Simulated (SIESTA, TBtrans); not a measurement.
# Transport through 17 atomic layers of Ge(001), Ge-terminated, between Pd(100) leads (relaxed at zero bias, lead layers held), part 2 of 2

Which level of theory is enough for the transmission of 17 atomic layers of Ge(001), Ge-terminated, between Pd(100) leads (relaxed at zero bias, lead layers held)? The current runs along the third cell vector; the first and last atoms are layers of the leads.

SIESTA 5.4.2 and TBtrans 5.4.2; PBE, numerical atomic orbitals (DZP), PseudoDojo norm-conserving files converted to PSML; other levels are named step by step (the session's first sound run).

So far, conductance (G₀): step 5 (transmission at zero bias, case PBE, DZP, periodic) 0.0600. Also open channels of the lead: step 5 3.16.

In doubt: a PseudoDojo file used here is known to give poor structures and forces (steps 6, 7), which bears on pressures, cells, forces and phonons.

## 6. Self-consistent junction, 0 V, case basis SZP

This step: PBE, numerical atomic orbitals (SZP), PseudoDojo norm-conserving files converted to PSML; periodic run of the junction (SIESTA 5.4.2).

Changed here: basis SZP. A smaller basis is cheaper as a rule and a larger one more complete; the conductance shows what that is worth. The electrode was run again at this level first.

DEV.fdf

```
SystemLabel DEV
NumberOfAtoms 43
NumberOfSpecies 2
%block ChemicalSpeciesLabel
  1 46 Pd
  2 32 Ge
%endblock ChemicalSpeciesLabel
LatticeConstant 1.0 Ang
%block LatticeVectors
  3.940000 0.000000 0.000000
  0.000000 3.940000 0.000000
  0.000000 0.000000 50.961237
%endblock LatticeVectors
AtomicCoordinatesFormat Ang
%block AtomicCoordinatesAndAtomicSpecies
  0.000000 0.000000 0.985000 1
  1.970000 1.970000 0.985000 1
  1.970000 0.000000 2.955000 1
  0.000000 1.970000 2.955000 1
  0.000000 0.000000 4.925000 1
  1.970000 1.970000 4.925000 1
  1.970000 0.000000 6.895000 1
  0.000000 1.970000 6.895000 1
  0.000000 -0.000000 8.881829 1
  1.970000 1.970000 8.863488 1
  1.970000 0.000000 10.832276 1
  0.000000 1.970000 10.915145 1
  0.000000 -0.000000 12.444053 2
  1.970000 0.000000 14.133366 2
  1.970000 1.970000 15.612464 2
  -0.000000 1.970000 17.114908 2
  0.000000 -0.000000 18.579608 2
  1.970000 0.000000 20.059058 2
  1.970000 1.970000 21.531969 2
  0.000000 1.970000 23.013082 2
  -0.000000 0.000000 24.493968 2
  1.970000 0.000000 25.975061 2
  1.970000 1.970000 27.457620 2
  -0.000000 1.970000 28.932294 2
  0.000000 0.000000 30.413368 2
  1.970000 -0.000000 31.878955 2
  1.970000 1.970000 33.382077 2
  0.000000 1.970000 34.862058 2
  -0.000000 0.000000 36.549122 2
  1.970000 -0.000000 38.078367 1
  0.000000 1.970000 38.158437 1
  0.000000 0.000000 40.111428 1
  1.970000 1.970000 40.129855 1
  1.970000 -0.000000 42.101596 1
  -0.000000 1.970000 42.086547 1
  0.000000 0.000000 44.066237 1
  1.970000 1.970000 44.066237 1
  1.970000 0.000000 46.036237 1
  0.000000 1.970000 46.036237 1
  0.000000 0.000000 48.006237 1
  1.970000 1.970000 48.006237 1
  1.970000 0.000000 49.976237 1
  0.000000 1.970000 49.976237 1
%endblock AtomicCoordinatesAndAtomicSpecies
XC.Functional GGA
XC.Authors PBE
PAO.BasisSize SZP
PAO.EnergyShift 0.01 Ry
PAO.SplitNorm 0.15
Mesh.Cutoff 300 Ry
ElectronicTemperature 300 K
Spin non-polarized
MaxSCFIterations 200
SCF.MustConverge true
SCF.DM.Tolerance 0.0001
SCF.H.Tolerance 0.001 eV
SCF.Mixer.Method Pulay
SCF.Mixer.Weight 0.05
SCF.Mixer.History 10
WriteMullikenPop 1
%block kgrid.MonkhorstPack
  8 0 0 0.0
  0 8 0 0.0
  0 0 2 0.0
%endblock kgrid.MonkhorstPack
%block TS.Elecs
  Left
  Right
%endblock TS.Elecs
%block TS.Elec.Left
  HS ELEC.TSHS
  DM-init bulk
  chemical-potential Left
  semi-inf-direction -A3
  electrode-position 1
  bulk true
  Eta 0.0001 eV
  Out-of-core true
  tbt.Out-of-core false
%endblock TS.Elec.Left
%block TS.Elec.Right
  HS ELEC.TSHS
  DM-init bulk
  chemical-potential Right
  semi-inf-direction +A3
  electrode-position end -1
  bulk true
  Eta 0.0001 eV
  Out-of-core true
  tbt.Out-of-core false
%endblock TS.Elec.Right
%block TS.ChemPots
  Left
  Right
%endblock TS.ChemPots
%block TS.ChemPot.Left
  mu V/2
  contour.eq
    begin
      C-Left
      T-Left
    end
%endblock TS.ChemPot.Left
%block TS.Contour.C-Left
  part circle
  from -110.0 eV + V/2 to -10 kT + V/2
  points 40
  method g-legendre
%endblock TS.Contour.C-Left
%block TS.Contour.T-Left
  part tail
  from prev to inf
  points 10
  method g-fermi
%endblock TS.Contour.T-Left
%block TS.ChemPot.Right
  mu -V/2
  contour.eq
    begin
      C-Right
      T-Right
    end
%endblock TS.ChemPot.Right
%block TS.Contour.C-Right
  part circle
  from -110.0 eV - V/2 to -10 kT - V/2
  points 40
  method g-legendre
%endblock TS.Contour.C-Right
%block TS.Contour.T-Right
  part tail
  from prev to inf
  points 10
  method g-fermi
%endblock TS.Contour.T-Right
TS.Elecs.Neglect.Principal true
TS.Contours.Eq.Pole 2.5 eV
%block TS.Contours.nEq
  neq
%endblock TS.Contours.nEq
%block TS.Contour.nEq.neq
  part line
  from -|V|/2 - 5 kT to |V|/2 + 5 kT
  delta 0.02 eV
  method mid-rule
%endblock TS.Contour.nEq.neq
Diag.ParallelOverK true
SaveElectrostaticPotential true
DM.UseSaveDM true
SolutionMethod diagon
TS.HS.Save true
```

On the command line:

```sh
$ OMP_NUM_THREADS=1 mpirun -n 4 siesta DEV.fdf > szp.scf0.out
```

Run time: 18 min. Hardware: 4 MPI ranks of Intel Xeon Platinum 8175M at 2.50GHz (Skylake/Cascade Lake), shared host; peak memory 1.7 GiB.

This step gave:

| Property | Result |
| --- | --- |
| free energy | -137119.1654 eV |
| Fermi energy | -4.915 eV |
| orbitals | 576 |
| lead step | 0.01798 eV |

Counted from each run's Fermi level, the end layer's on-site energies lie 0.018 eV from those of the bulk electrode, a small step on average. The largest force on an atom between the electrode layers is 0.40 eV/Å.

## 7. T(E) at 0 V, case basis SZP

This step: PBE, numerical atomic orbitals (SZP), PseudoDojo norm-conserving files converted to PSML; Hamiltonian of the periodic cell between leads' self-energies (TBtrans 5.4.2).

TBT.fdf

```
TS.Voltage 0 eV
TBT.HS DEV.TSHS
%block TBT.k
  14 0 0 0.0
  0 14 0 0.0
  0 0 1 0.0
%endblock TBT.k
%block TBT.Contour.line
  from -1.02 eV to 1.02 eV
  delta 0.04 eV
  method mid-rule
%endblock TBT.Contour.line
TBT.T.Bulk true
TBT.DOS.Gf true
TBT.T.Eig 0
TBT.Elecs.Eta 0.0001 eV
%include DEV.fdf
```

On the command line:

```sh
$ OMP_NUM_THREADS=1 mpirun -n 4 tbtrans TBT.fdf > szp.tbt0.out
```

Wall time 4 min (4 MPI ranks); peak memory 0.24 GiB.

Numbers from this step:

```
transmission at the Fermi level : 0.05963
open channels of the lead       : 3.078
conductance                     : 0.05181 G₀
conductance per area            : 2.59e13 S/m²
```

One spin. Table of transmission by energy, zero at the Fermi level:

energy (eV), transmission and a bar from the least value:
```
   -1.000      0.232 ##############################
   -0.960      0.223 #############################
   -0.880      0.213 ###########################
   -0.840      0.212 ###########################
   -0.800      0.189 ########################
   -0.720      0.165 ####################
   -0.680      0.186 #######################
   -0.640      0.185 #######################
   -0.560      0.146 ##################
   -0.520      0.109 ############
   -0.440      0.071 #######
   -0.400      0.063 ######
   -0.360      0.069 #######
   -0.280      0.058 #####
   -0.240      0.051 ####
   -0.200      0.047 ###
   -0.120      0.045 ###
   -0.080      0.057 #####
   -0.040      0.054 ####
    0.000      0.060 #####
    0.040      0.041 ###
    0.080      0.044 ###
    0.120      0.042 ###
    0.200      0.051 ####
    0.240      0.042 ###
    0.280      0.023 
    0.360      0.025 
    0.400      0.027 
    0.440      0.029 #
    0.520      0.043 ###
    0.560      0.055 #####
    0.640      0.064 ######
    0.680      0.089 #########
    0.720      0.092 ##########
    0.800      0.117 #############
    0.840      0.120 ##############
    0.880      0.124 ##############
    0.960      0.160 ####################
    1.000      0.201 #########################
```

The conductance is 0.0518 G0, 14 % under that of the case PBE, DZP, periodic. That is a thermal mean; T at the Fermi level itself gives 0.0596 G0, and T(E) is not smooth near it. Per area that is a resistance of 0.0387 Ω µm².

## 8. Levels compared

This step: transmission of one junction over levels of basis, functional and code, with cost (SIESTA post-processed).

The levels are set side by side. They share one geometry, unless a row names other leads, so they differ by the settings that each row names.

Times from shared hosts. Ladder, by row:

| level | program | T at E_F, sum over listed spins | conductance (G0) | r.m.s. of T(E) from the first row | core-minutes, all zero-bias steps |
| --- | --- | --- | --- | --- | --- |
| PBE, DZP, periodic | TBtrans | 0.0692 | 0.05999 | 0 | 247.3 |
| basis SZP | TBtrans | 0.05963 | 0.05181 | 0.01612 | 89.47 |

1e-10 stands for smaller values and for energies where a level's lead has no channel. Transmission against energy, zero at the Fermi level:

| energy (eV) | PBE, DZP, periodic | basis SZP |
| --- | --- | --- |
| -1.000 | 0.230 | 0.232 |
| -0.920 | 0.213 | 0.224 |
| -0.880 | 0.222 | 0.213 |
| -0.800 | 0.218 | 0.189 |
| -0.720 | 0.180 | 0.165 |
| -0.640 | 0.206 | 0.185 |
| -0.600 | 0.173 | 0.177 |
| -0.520 | 0.112 | 0.109 |
| -0.440 | 0.0806 | 0.0714 |
| -0.360 | 0.0735 | 0.0689 |
| -0.320 | 0.0636 | 0.0602 |
| -0.240 | 0.0516 | 0.0510 |
| -0.160 | 0.0465 | 0.0450 |
| -0.120 | 0.0666 | 0.0448 |
| -0.040 | 0.0618 | 0.0539 |
| 0.000 | 0.0692 | 0.0596 |
| 0.040 | 0.0477 | 0.0409 |
| 0.120 | 0.0527 | 0.0422 |
| 0.160 | 0.0545 | 0.0512 |
| 0.200 | 0.0804 | 0.0512 |
| 0.240 | 0.0400 | 0.0424 |
| 0.320 | 0.0271 | 0.0237 |
| 0.360 | 0.0291 | 0.0247 |
| 0.440 | 0.0351 | 0.0293 |
| 0.520 | 0.0790 | 0.0434 |
| 0.600 | 0.0718 | 0.0530 |
| 0.640 | 0.0811 | 0.0641 |
| 0.720 | 0.101 | 0.0922 |
| 0.800 | 0.136 | 0.117 |
| 0.880 | 0.144 | 0.124 |
| 0.920 | 0.165 | 0.137 |
| 1.000 | 0.233 | 0.201 |

## 9. What came out

* conductance, PBE, DZP, periodic: 0.0600 G₀
* conductance, basis SZP: 0.0518 G₀
* largest force component left on a free atom in the relaxation shown, at its settings: 0.0693 eV/Å

The conductance is 0.0600 G0 by PBE, DZP, periodic and spans 0.0518 (basis SZP) to 0.0600 G0 (PBE, DZP, periodic) over the 2 levels of the ladder counted here; side tests aren't counted. So the choice matters moderately. In the case PBE, DZP, periodic the junction passes 1.9 % of what the lead's channels allow. Among rungs that give a conductance the cost spans 89 to 247 core-minutes on shared hosts, where costs within about 30 % count as alike and the number of cycles enters too; no other level comes within 10 % of the conductance by PBE, DZP, periodic. In the case basis SZP T(E) doesn't run one way near the Fermi level; it lies from 0.041 to 0.060 within 0.08 eV. The transverse mesh and the energy step were not refined, so the conductance is not shown to be converged. The join to the bulk electrodes is poor in 1 of the transmission runs shown, as the density of states beside them shows, so differences of a few per cent between cases aren't significant. The barrier is strained to the lead's lattice, with one termination and registry; semilocal functionals give it too small a gap. Of the session's 8 records, 1 is not shown: repeated electrode runs and relaxations, cycles of the same form as earlier ones, some side tests of settings, or summaries that rest on unsound runs.

[Logs are printed without paths, hosts, clocks, repeated set-up lines and the standing remarks that a program may print on its own settings, such as how far it seeks lower states.]

[Hosts, paths, dates, database ids (printed as entryN), source tags and the programs' standing remarks are cut or masked in the printed files.]
